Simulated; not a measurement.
# Dielectric response of Na2S (111) films, part 2 of 5

How well do thin antifluorite Na2S (111) films screen a perpendicular field?

Plane-wave DFT, PBE, built-in PAW (set soft_1); PAW set soft_1 (the session's first sound run).

So far. Step 2 (Relaxation, 6 atoms, units 2): The gap is 2.39 eV, with the valence edge 4.02 eV and the conduction edge 1.63 eV under the upper vacuum level.

## Step 3: Atoms held, 6 atoms, units 2, field 0.1 V/Å

A sawtooth potential applies the field, turning back in the middle of the vacuum. With the dipole correction the typed value is the field outside the slab. The induced dipole is small, so the SCF threshold is tight.

The input, input.yaml:

```yaml
crystal:
  lattice:
    - [4.6244783498, -2.9e-09, 0.0]
    - [-2.3122391724, 4.0049157316, 0.0]
    - [0.0, 0.0, 23.6638061408]
  atoms:
    - { symbol: Na, position: [0.6666666667, 0.3333333333, 0.38328341] }
    - { symbol: S, position: [0.3333333333, 0.6666666667, 0.41869218] }
    - { symbol: Na, position: [0.0, 0.0, 0.46083405] }
    - { symbol: Na, position: [0.3333333333, 0.6666666667, 0.5391659494] }
    - { symbol: S, position: [0.0, 0.0, 0.5813078215] }
    - { symbol: Na, position: [0.6666666667, 0.3333333333, 0.6167165891] }
kpoints:
  mp_grid: { grid: [6, 6, 1] }
hamiltonian:
  xc: pbe
  pseudopotentials: { kind: paw, paw: { folder: soft_1 } }
scf:
  occupations: { method: fixed }
  convergence: { dr2_threshold: 1.0e-10 }
efield:
  axis: 3
  dipole_correction: true
  ramp_position: 0.97
  ramp_width: 0.06
  amplitude: 0.1
output:
  write_potential: true
  write_density: true
  volumetric_format: npy
```

Launch:

```console
dft run input.yaml --threads 4 --pin off --max-ram 8192MiB --backend cpu --events-out ev --progress --plain --runs-dir out
```

Numbers of over 12 decimals in the logs are rounded to 6 here.

Output:

```text
[...]
Crystal: 6 atoms, lattice volume = 438.269 Å³
Basis set: ecut = 420 eV, 8617 PW (Γ)
Bands: 30, of which v1, the nominal top of the filled ones, is band 24 counted from 1 (23 counted from 0)
Symmetry: 6 space group operations
k-points: 7 of 36 (time reversal used)
[...]
SCF iter   1: F=—  HF=-7758.341748 eV  |F-HF|=—  |Δ(HF+E_count)|=         —  Δρ=2.33e-2  dr2=7.72e0  ethr=3.10e-3  p=0.082 e·Å  D=3.38e-2 V/Å  ΔV_dip=-0.80 eV  dr2_dipole=1.02e-3  V_vac-E_F(+/−)=9.68/8.31 eV  ⟨swp⟩=5.9  Hψ=867  notcnv=0  defer=22
[...]
SCF iter  13: F=-7755.718177 eV  HF=-7755.718177 eV  |F-HF|=2.09e-11  |Δ(HF+E_count)|=  3.46e-10  Δρ=6.93e-8  dr2=2.02e-11  ethr=1.00e-12  p=0.063 e·Å  D=2.61e-2 V/Å  ΔV_dip=-0.62 eV  dr2_dipole=2.70e-14  V_vac-E_F(+/−)=4.73/3.19 eV  ⟨swp⟩=13.6  Hψ=897  notcnv=0
SCF 1 converged in 13 iterations: F = -7755.718177 eV  dr2 = 2.02e-11
[...]
WARN: The output density's exchange-correlation potential varies sharply where the density is thin. Do not read a vacuum level from v_tot or v_xc, or from such a field of the output density. On a cell that repeats whose density bears no net charge and no dipole along the vacuum's axis use v_es (v_loc + v_h of the components); under efield.dipole_correction with no amplitude use v_es + v_field, which holds any externa [...]
SCF converged after 13 iterations
[...]
Free energy (F): -7755.718177 eV
[...]
Internal energy: -7755.718177 eV  (E = F + TS)
E sigma→0 (E₀):  -7755.718177 eV
Fermi energy:    -2.066910 eV
Dipole field:    D = 0.026146 V/Å  (p = 0.063327 e·Å, saw-weighted, corrected)
Work function:   not extracted (applied field tilts the vacuum); planar V_es + V_field profile in the machine report
[...]
--- Band table (eV; the first three rows and the last of 7) ---
  k-point 0: bands = [... 20 lower, -2.1840, -2.1840, -2.0669, -2.0669, 0.2642, 0.9541, 1.5793, 2.2064, ... 2 higher]
  k-point 1: bands = [... 20 lower, -2.4996, -2.2583, -2.2522, -2.1181, 0.7589, 1.2498, 1.8821, 2.4397, ... 2 higher]
  k-point 2: bands = [... 20 lower, -2.6921, -2.3920, -2.2253, -2.2199, 1.5899, 1.9255, 2.4109, 2.7827, ... 2 higher]
  k-point 6: bands = [... 20 lower, -3.0739, -2.9091, -2.3390, -2.2568, 2.6544, 3.2116, 3.2140, 3.4466, ... 2 higher]
```

Elapsed: 5.3 s, on 4 threads of Arm Neoverse V1, shared host; peak memory 0.59 GiB; 15 s of CPU time.

This step gave:

```
gap on the k-mesh       : 2.331 eV
dipole along the normal : 0.06333 e·Å
```

The dipole is 0.0633 e·Å, and the gap on the mesh 2.331 eV.

## Step 4: Atoms held, 6 atoms, units 2, field -0.1 V/Å

input.yaml, as its differences from that of step 3:

```diff
@@ -25,3 +25,3 @@
   ramp_width: 0.06
-  amplitude: 0.1
+  amplitude: -0.1
 output:
```

Output:

```text
[...]
Crystal: 6 atoms, lattice volume = 438.269 Å³
Basis set: ecut = 420 eV, 8617 PW (Γ)
Bands: 30, of which v1, the nominal top of the filled ones, is band 24 counted from 1 (23 counted from 0)
Symmetry: 6 space group operations
k-points: 7 of 36 (time reversal used)
[...]
k-point 0: bands = [... 20 lower, -2.1840, -2.1840, -2.0669, -2.0669, 0.2642, 0.9541, 1.5793, 2.2063, ... 2 higher]
  k-point 1: bands = [... 20 lower, -2.4996, -2.2582, -2.2522, -2.1182, 0.7589, 1.2499, 1.8821, 2.4396, ... 2 higher]
  k-point 2: bands = [... 20 lower, -2.6921, -2.3919, -2.2253, -2.2199, 1.5899, 1.9255, 2.4109, 2.7826, ... 2 higher]
  k-point 6: bands = [... 20 lower, -3.0740, -2.9092, -2.3389, -2.2569, 2.6544, 3.2116, 3.2140, 3.4466, ... 2 higher]
[key lines of the parts left out:]
SCF converged after 13 iterations
Free energy (F): -7755.718176 eV
Fermi energy:    -2.066944 eV
Dipole field:    D = -0.026146 V/Å  (p = -0.063326 e·Å, saw-weighted, corrected)
```

Run time: 3.8 s. Hardware: 4 threads; peak memory 0.59 GiB.

The dipole is -0.0633 e·Å, and the gap on the mesh 2.331 eV.

## Step 5: Response with the atoms held, 6 atoms, units 2

This step: plane-wave DFT, PBE, built-in PAW (set soft_1); response to a field along the normal, atoms held; PAW set soft_1.

The two fields give this film's response with the atoms held: the electronic part.

This step gave:

| Property | Result |
| --- | --- |
| equivalent conductor thickness p/(ε₀AE) | 6.187 Å |
| distance between the outer atoms | 5.524 Å |
| thickness | 7.552 Å |

Local field over the applied field, running mean. From the potentials at -0.1 and 0.1 V/Å; running mean over 3.776 Å, taken twice. Local field over applied field against z:

z (Å), local field over applied field and a bar from the least value:
```
     4.14      0.936 ############################
     4.58      0.981 ##############################
     5.03      0.965 #############################
     5.32      0.948 #############################
     5.77      0.913 ###########################
     6.21      0.866 #########################
     6.66      0.807 #######################
     7.10      0.737 ####################
     7.39      0.685 ##################
     7.84      0.605 ##############
     8.28      0.525 ###########
     8.73      0.452 ########
     9.17      0.389 ######
     9.61      0.339 ###
     9.91      0.312 ##
    10.35      0.283 #
    10.80      0.266 
    11.24      0.257 
    11.68      0.255 
    11.98      0.255 
    12.42      0.257 
    12.87      0.266 
    13.31      0.283 #
    13.75      0.312 ##
    14.05      0.339 ###
    14.49      0.389 ######
    14.94      0.452 ########
    15.38      0.525 ###########
    15.83      0.605 ##############
    16.27      0.685 ##################
    16.56      0.737 ####################
    17.01      0.807 #######################
    17.45      0.866 #########################
    17.90      0.913 ###########################
    18.34      0.948 #############################
    18.64      0.965 #############################
    19.08      0.981 ##############################
    19.52      0.936 ############################
```

Electrons, planar mean, per unit field. Table of induced electron density by z:

```tsv
z (Å)	induced electron density (e/Å³ per V/Å)
4.14	5.6e-6
4.58	1.3e-5
5.03	2.9e-5
5.32	5.0e-5
5.77	1.1e-4
6.21	2.2e-4
6.66	4.4e-4
7.10	8.2e-4
7.39	0.00122
7.84	0.00203
8.28	0.00287
8.73	0.00285
9.17	0.00127
9.61	-1.9e-4
9.91	7.7e-5
10.35	-3.0e-4
10.80	-0.00218
11.24	-0.00249
11.68	-8.6e-4
11.98	8.6e-4
12.42	0.00249
12.87	0.00218
13.31	3.0e-4
13.75	-7.7e-5
14.05	1.9e-4
14.49	-0.00127
14.94	-0.00285
15.38	-0.00287
15.83	-0.00203
16.27	-0.00122
16.56	-8.2e-4
17.01	-4.4e-4
17.45	-2.2e-4
17.90	-1.1e-4
18.34	-5.0e-5
18.64	-2.9e-5
19.08	-1.3e-5
19.52	-5.6e-6
```

By hand: between -0.1 and 0.1 V/Å the dipole changes by 0.1267 e·Å, a slope of 0.6333 e·Å²/V. A perfect conductor of thickness t has p = ε₀AEt, so t = 180.95 × 0.6333 / 18.521 = 6.19 Å (e/ε₀ = 180.95 V·Å, A in Å²).

The induced dipole is that of a conductor 6.19 Å thick.

## Step 6: Field on, atoms free, 6 atoms, field 0.05 V/Å

This step: plane-wave DFT, PBE, built-in PAW (set soft_1); PAW set soft_1.

Now the atoms may follow the field. A weak field makes forces of meV/Å to tens of meV/Å, so the force tolerance is set well below the usual one.

input.yaml, as its differences from that of step 4:

```diff
@@ -25,3 +25,6 @@
   ramp_width: 0.06
-  amplitude: -0.1
+  amplitude: 0.05
+relax:
+  f_tol: 0.0006
+  max_steps: 70
 output:
```

Output:

```text
[...]
Crystal: 6 atoms, lattice volume = 438.269 Å³
Basis set: ecut = 420 eV, 8617 PW (Γ), exchange–correlation on 64×64×320 points (8 copies of the dense FFT grid, shifted against one another)
Bands: 30, of which v1, the nominal top of the filled ones, is band 24 counted from 1 (23 counted from 0)
Symmetry: 6 space group operations
k-points: 7 of 36 (time reversal used)
[...]
SCF iter   1: F=—  HF=-7758.339167 eV  |F-HF|=—  |Δ(HF+E_count)|=         —  Δρ=2.33e-2  dr2=7.72e0  ethr=3.10e-3  p=0.041 e·Å  D=1.69e-2 V/Å  ΔV_dip=-0.40 eV  dr2_dipole=2.54e-4  V_vac-E_F(+/−)=9.35/8.67 eV  ⟨swp⟩=5.9  Hψ=867  notcnv=0  defer=22
[...]
SCF iter  13: F=-7755.715688 eV  HF=-7755.715688 eV  |F-HF|=1.23e-10  |Δ(HF+E_count)|=  4.09e-11  Δρ=8.58e-8  dr2=3.99e-11  ethr=1.00e-12  p=0.032 e·Å  D=1.31e-2 V/Å  ΔV_dip=-0.31 eV  dr2_dipole=2.72e-14  V_vac-E_F(+/−)=4.38/3.61 eV  ⟨swp⟩=5.6  Hψ=1045  notcnv=0
SCF 1 converged in 13 iterations: F = -7755.715688 eV  dr2 = 3.99e-11
[...]
relax step   1: F+E_penalty+E_count = -7755.71568763 eV  Δ(F+E_penalty+E_count) = +0.000e0 eV  max|allowed force component| = 2.669e-2 eV/Å  Δτ_max = 0.0000 Å  (13 SCF iters, accepted)
[...]
SCF iter   8: F=-7755.715878 eV  HF=-7755.715878 eV  |F-HF|=9.09e-13  |Δ(HF+E_count)|=  3.19e-10  Δρ=7.98e-8  dr2=3.25e-11  ethr=1.00e-12  p=0.041 e·Å  D=1.68e-2 V/Å  ΔV_dip=-0.40 eV  dr2_dipole=3.88e-13  V_vac-E_F(+/−)=4.34/3.66 eV  ⟨swp⟩=5.9  Hψ=1062  notcnv=0
SCF 2 converged in 8 iterations: F = -7755.715878 eV  dr2 = 3.25e-11
[...]
relax step   2: F+E_penalty+E_count = -7755.71587795 eV  Δ(F+E_penalty+E_count) = -1.903e-4 eV  max|allowed force component| = 4.887e-3 eV/Å  Δτ_max = 0.0057 Å  (8 SCF iters, accepted)
SCF iter   1: F=—  HF=-7755.715834 eV  |F-HF|=—  |Δ(HF+E_count)|=         —  Δρ=1.40e-5  dr2=9.45e-6  ethr=1.38e-7  p=0.041 e·Å  D=1.68e-2 V/Å  ΔV_dip=-0.40 eV  dr2_dipole=3.87e-6  V_vac-E_F(+/−)=4.34/3.66 eV  ⟨swp⟩=2.3  Hψ=376  notcnv=0  defer=28
[...]
SCF iter   6: F=-7755.715883 eV  HF=-7755.715883 eV  |F-HF|=5.37e-11  |Δ(HF+E_count)|=  9.74e-10  Δρ=1.06e-7  dr2=7.24e-11  ethr=1.00e-12  p=0.039 e·Å  D=1.63e-2 V/Å  ΔV_dip=-0.39 eV  dr2_dipole=2.98e-12  V_vac-E_F(+/−)=4.35/3.65 eV  ⟨swp⟩=5.9  Hψ=1077  notcnv=0
SCF 3 converged in 6 iterations: F = -7755.715883 eV  dr2 = 7.24e-11
relax step   3: F+E_penalty+E_count = -7755.71588331 eV  Δ(F+E_penalty+E_count) = -5.356e-6 eV  max|allowed force component| = 2.483e-4 eV/Å  Δτ_max = 0.0008 Å  (6 SCF iters, accepted)
NSCF: frozen V_eff on 7 k-points
the band table was solved once a step of the walk had ended and its energy, with any forces and stress, was formed, with the checks that follow a solve (1319 applications of the Hamiltonian). They found nothing against the state; the energy, forces and stress were not computed again (output.eigenvalues in the input reference)
SCF converged after 6 iterations
[...]
Free energy (F): -7755.715883 eV
[...]
Internal energy: -7755.715883 eV  (E = F + TS)
E sigma→0 (E₀):  -7755.715883 eV
Fermi energy:    -2.091451 eV
Dipole field:    D = 0.016300 V/Å  (p = 0.039480 e·Å, saw-weighted, corrected)
Work function:   not extracted (applied field tilts the vacuum); planar V_es + V_field profile in the machine report
[...]
--- Forces (eV/Å), atoms counted from 1 ---
  atom   1  Na     0.00000000     0.00000000     0.00010249
  atom   2  S     -0.00000000    -0.00000000     0.00003088
  atom   3  Na    -0.00000000    -0.00000000    -0.00024886
  atom   4  Na     0.00000000     0.00000000    -0.00011711
  atom   5  S      0.00000000     0.00000000     0.00011174
  atom   6  Na    -0.00000000    -0.00000000     0.00011726
  max |Σ_I F_I| component: 3.59e-6 eV/Å
--- Band table (eV; the first three rows and the last of 7) ---
  k-point 0: bands = [... 20 lower, -2.1559, -2.1559, -2.0915, -2.0915, 0.2901, 0.9658, 1.7086, 2.2494, ... 2 higher]
  k-point 1: bands = [... 20 lower, -2.5129, -2.2530, -2.2366, -2.1362, 0.8118, 1.2292, 2.0128, 2.5214, ... 2 higher]
  k-point 2: bands = [... 20 lower, -2.6887, -2.3749, -2.2334, -2.2279, 1.7085, 1.8295, 2.4237, 2.9794, ... 2 higher]
  k-point 6: bands = [... 20 lower, -3.1019, -2.9155, -2.3051, -2.2893, 2.6666, 3.2800, 3.3124, 3.3705, ... 2 higher]
--- Relaxed structure (3 steps of the walk, 3 accepted, 0 SCFs on fresh bases) ---
  F+E_penalty+E_count = -7755.71588331 eV   max|allowed force component| = 2.483e-4 eV/Å
  atoms:
    - { symbol: Na, position: [0.666667, 0.333333, 0.383465] }
    - { symbol: S, position: [0.333333, 0.666667, 0.418486] }
    - { symbol: Na, position: [0, 0, 0.460843] }
    - { symbol: Na, position: [0.333333, 0.666667, 0.539184] }
    - { symbol: S, position: [0, 0, 0.581102] }
    - { symbol: Na, position: [0.666667, 0.333333, 0.616920] }
```

The job ended after 7.6 s (4 threads; peak memory 0.6 GiB; 26 s of CPU time).

No atom moved by 0.005 Å in the relaxation.

Numbers from this step:

```yaml
gap_on_the_k_mesh: 2.382 eV
dipole_along_the_normal: 0.03948 e·Å
```

The relaxation took 3 steps and lowered the energy by 2.0e-4 eV; the largest force on the free atoms ends at 2.5e-4 eV/Å.

The dipole is 0.0395 e·Å, and the gap on the mesh 2.382 eV.

## Step 7: Field on, atoms free, 6 atoms, field -0.05 V/Å

The opposite sign, again from the field-free geometry; the difference of the two cancels what relaxes without a field.

input.yaml, as its differences from that of step 6:

```diff
@@ -25,3 +25,3 @@
   ramp_width: 0.06
-  amplitude: 0.05
+  amplitude: -0.05
 relax:
```

Output:

```text
[...]
Crystal: 6 atoms, lattice volume = 438.269 Å³
Basis set: ecut = 420 eV, 8617 PW (Γ), exchange–correlation on 64×64×320 points (8 copies of the dense FFT grid, shifted against one another)
Bands: 30, of which v1, the nominal top of the filled ones, is band 24 counted from 1 (23 counted from 0)
Symmetry: 6 space group operations
k-points: 7 of 36 (time reversal used)
[...]
F+E_penalty+E_count = -7755.71588330 eV   max|allowed force component| = 2.480e-4 eV/Å
  atoms:
    - { symbol: Na, position: [0.666667, 0.333333, 0.383080] }
    - { symbol: S, position: [0.333333, 0.666667, 0.418898] }
    - { symbol: Na, position: [0, 0, 0.460816] }
    - { symbol: Na, position: [0.333333, 0.666667, 0.539157] }
    - { symbol: S, position: [0, 0, 0.581514] }
    - { symbol: Na, position: [0.666667, 0.333333, 0.616535] }
[key lines of the parts left out:]
SCF converged after 6 iterations
Free energy (F): -7755.715883 eV
Fermi energy:    -2.091451 eV
Dipole field:    D = -0.016301 V/Å  (p = -0.039481 e·Å, saw-weighted, corrected)
```

Run time: 7.8 s. Hardware: 4 threads; peak memory 0.6 GiB.

No atom moved by 0.005 Å in the relaxation.

The relaxation took 3 steps and lowered the energy by 2.0e-4 eV; the largest force on the free atoms ends at 2.5e-4 eV/Å.

The dipole is -0.0395 e·Å, and the gap on the mesh 2.382 eV.

## Step 8: Response with the atoms relaxed, 6 atoms, units 2

This step: plane-wave DFT, PBE, built-in PAW (set soft_1); response to a field along the normal, atoms relaxed; PAW set soft_1.

The two relaxed runs give the static response.

This step gave:

```
equivalent conductor thickness p/(ε₀AE) : 7.715 Å
```

Local field over the applied field, running mean. From the potentials at -0.05 and 0.05 V/Å; running mean over 3.776 Å, taken twice. Local field over applied field against z:

```tsv
z (Å)	local field over applied field
4.14	0.943
4.58	0.985
5.03	0.981
5.32	0.957
5.77	0.869
6.21	0.787
6.66	0.721
7.10	0.650
7.39	0.587
7.84	0.482
8.28	0.375
8.73	0.255
9.17	0.179
9.61	0.190
9.91	0.186
10.35	0.168
10.80	0.152
11.24	0.130
11.68	0.118
11.98	0.118
12.42	0.130
12.87	0.152
13.31	0.168
13.75	0.186
14.05	0.190
14.49	0.179
14.94	0.255
15.38	0.375
15.83	0.482
16.27	0.587
16.56	0.650
17.01	0.721
17.45	0.787
17.90	0.869
18.34	0.957
18.64	0.981
19.08	0.985
19.52	0.943
```

The induced dipole is that of a conductor 7.71 Å thick.

## Step 9: Relaxation, 9 atoms, units 3

This step: plane-wave DFT, PBE, built-in PAW (set soft_1); PAW set soft_1.

System of this step: Na2S (111), 3 units. The cell holds 9 atoms: 6 Na and 3 S. Cell: a = 4.624 Å, b = 4.624 Å, c = 27.440 Å, α = 90.0°, β = 90.0°, γ = 120.0°. It derives from Na2S (antifluorite Na2S). Vacuum lies along c.

The next thickness, treated alike, so that differences show the interior and the faces cancel.

The input, input.yaml:

```yaml
crystal:
  lattice:
    - [4.62447835, 0.0, 0.0]
    - [-2.31223917, 4.00491573, 0.0]
    - [0.0, 0.0, 27.4396769013]
  atoms:
    - { symbol: Na, position: [0.66666667, 0.33333333, 0.3279922002] }
    - { symbol: S, position: [0.33333333, 0.66666667, 0.3623937602] }
    - { symbol: Na, position: [0.0, 0.0, 0.3967953201] }
    - { symbol: Na, position: [0.33333333, 0.66666667, 0.46559844] }
    - { symbol: S, position: [0.0, 0.0, 0.5] }
    - { symbol: Na, position: [0.66666667, 0.33333333, 0.53440156] }
    - { symbol: Na, position: [0.0, 0.0, 0.6032046799] }
    - { symbol: S, position: [0.66666667, 0.33333333, 0.6376062398] }
    - { symbol: Na, position: [0.33333333, 0.66666667, 0.6720077998] }
kpoints:
  mp_grid: { grid: [6, 6, 1] }
hamiltonian:
  xc: pbe
  pseudopotentials: { kind: paw, paw: { folder: soft_1 } }
scf:
  occupations: { method: fixed }
  convergence: { dr2_threshold: 1.0e-09 }
efield:
  axis: 3
  dipole_correction: true
  ramp_position: 0.97
  ramp_width: 0.06
relax:
  f_tol: 0.003
  max_steps: 100
output:
  eigenvalues: true
  write_potential: true
  write_density: true
  volumetric_format: npy
  elf: true
```

Output:

```text
[...]
Crystal: 9 atoms, lattice volume = 508.201 Å³
Basis set: ecut = 420 eV, 10009 PW (Γ), exchange–correlation on 64×64×384 points (8 copies of the dense FFT grid, shifted against one another)
Bands: 45, of which v1, the nominal top of the filled ones, is band 36 counted from 1 (35 counted from 0)
Symmetry: 6 space group operations
[...]
- { symbol: S, position: [0.333333, 0.666667, 0.360637] }
    - { symbol: Na, position: [0, 0, 0.396624] }
    - { symbol: Na, position: [0.333333, 0.666667, 0.464949] }
    - { symbol: S, position: [0, 0, 0.500000] }
    - { symbol: Na, position: [0.666667, 0.333333, 0.535051] }
    - { symbol: Na, position: [0, 0, 0.603376] }
    - { symbol: S, position: [0.666667, 0.333333, 0.639363] }
    - { symbol: Na, position: [0.333333, 0.666667, 0.669985] }
[key lines of the parts left out:]
SCF converged after 8 iterations
Free energy (F): -11633.857661 eV
Fermi energy:    -1.532417 eV
Dipole field:    D = -0.000000 V/Å  (p = -0.000000 e·Å, saw-weighted, corrected)
Work function:   Φ+ = 4.0140 eV   Φ− = 4.0140 eV
```

Elapsed: 26 s, on 4 threads; peak memory 0.82 GiB.

The steps of the relaxation:

```tsv
step	energy less that of the first step (eV)	largest force component (eV/Å)
1	0.0000	0.2403
2	-0.0193	0.0394
3	-0.0200	0.0052
4	-0.0200	0.0007
```

Forces are held to the 6 operations that the run works with; a distortion that breaks them can't arise in this run.

The atoms that moved most (Å):

```tsv
atom	dx	dy	dz	length
Na1	0.000	0.000	0.056	0.056
Na9	0.000	0.000	-0.056	0.056
S2	0.000	0.000	-0.048	0.048
S8	0.000	0.000	0.048	0.048
Na6	0.000	0.000	0.018	0.018
Na4	0.000	0.000	-0.018	0.018
```

Final coordinates:

```cif
data_structure
_symmetry_space_group_name_H-M 'P 1'
_symmetry_Int_Tables_number 1
_cell_length_a 4.6245
_cell_length_b 4.6245
_cell_length_c 27.4397
_cell_angle_alpha 90.000
_cell_angle_beta 90.000
_cell_angle_gamma 120.000
_cell_volume 508.20
loop_
_atom_site_label
_atom_site_type_symbol
_atom_site_fract_x
_atom_site_fract_y
_atom_site_fract_z
_atom_site_occupancy
Na1 Na 0.66667 0.33333 0.33002 1
S2 S 0.33333 0.66667 0.36064 1
Na3 Na 0.00000 0.00000 0.39662 1
Na4 Na 0.33333 0.66667 0.46495 1
S5 S 0.00000 0.00000 0.50000 1
Na6 Na 0.66667 0.33333 0.53505 1
Na7 Na 0.00000 0.00000 0.60338 1
S8 S 0.66667 0.33333 0.63936 1
Na9 Na 0.33333 0.66667 0.66998 1
```

The relaxation took 4 steps and lowered the energy by 0.020 eV; the largest force on the free atoms ends at 6.9e-4 eV/Å.

The gap is 2.40 eV, with the valence edge 4.01 eV and the conduction edge 1.61 eV under the upper vacuum level.

(Part 2 of 5 ends here.)

[Logs are printed without paths, hosts, clocks, repeated set-up lines and the standing remarks that a program may print on its own settings, such as how far it seeks lower states.]

[Hosts, paths, dates, database ids (printed as entryN), source tags and the programs' standing remarks are cut or masked in the printed files.]

[Maps of the electrostatic potential energy from the program leave out the sawtooth potential of an applied field or a dipole correction, so their vacuum need not be flat; planar profiles and work functions include it.]
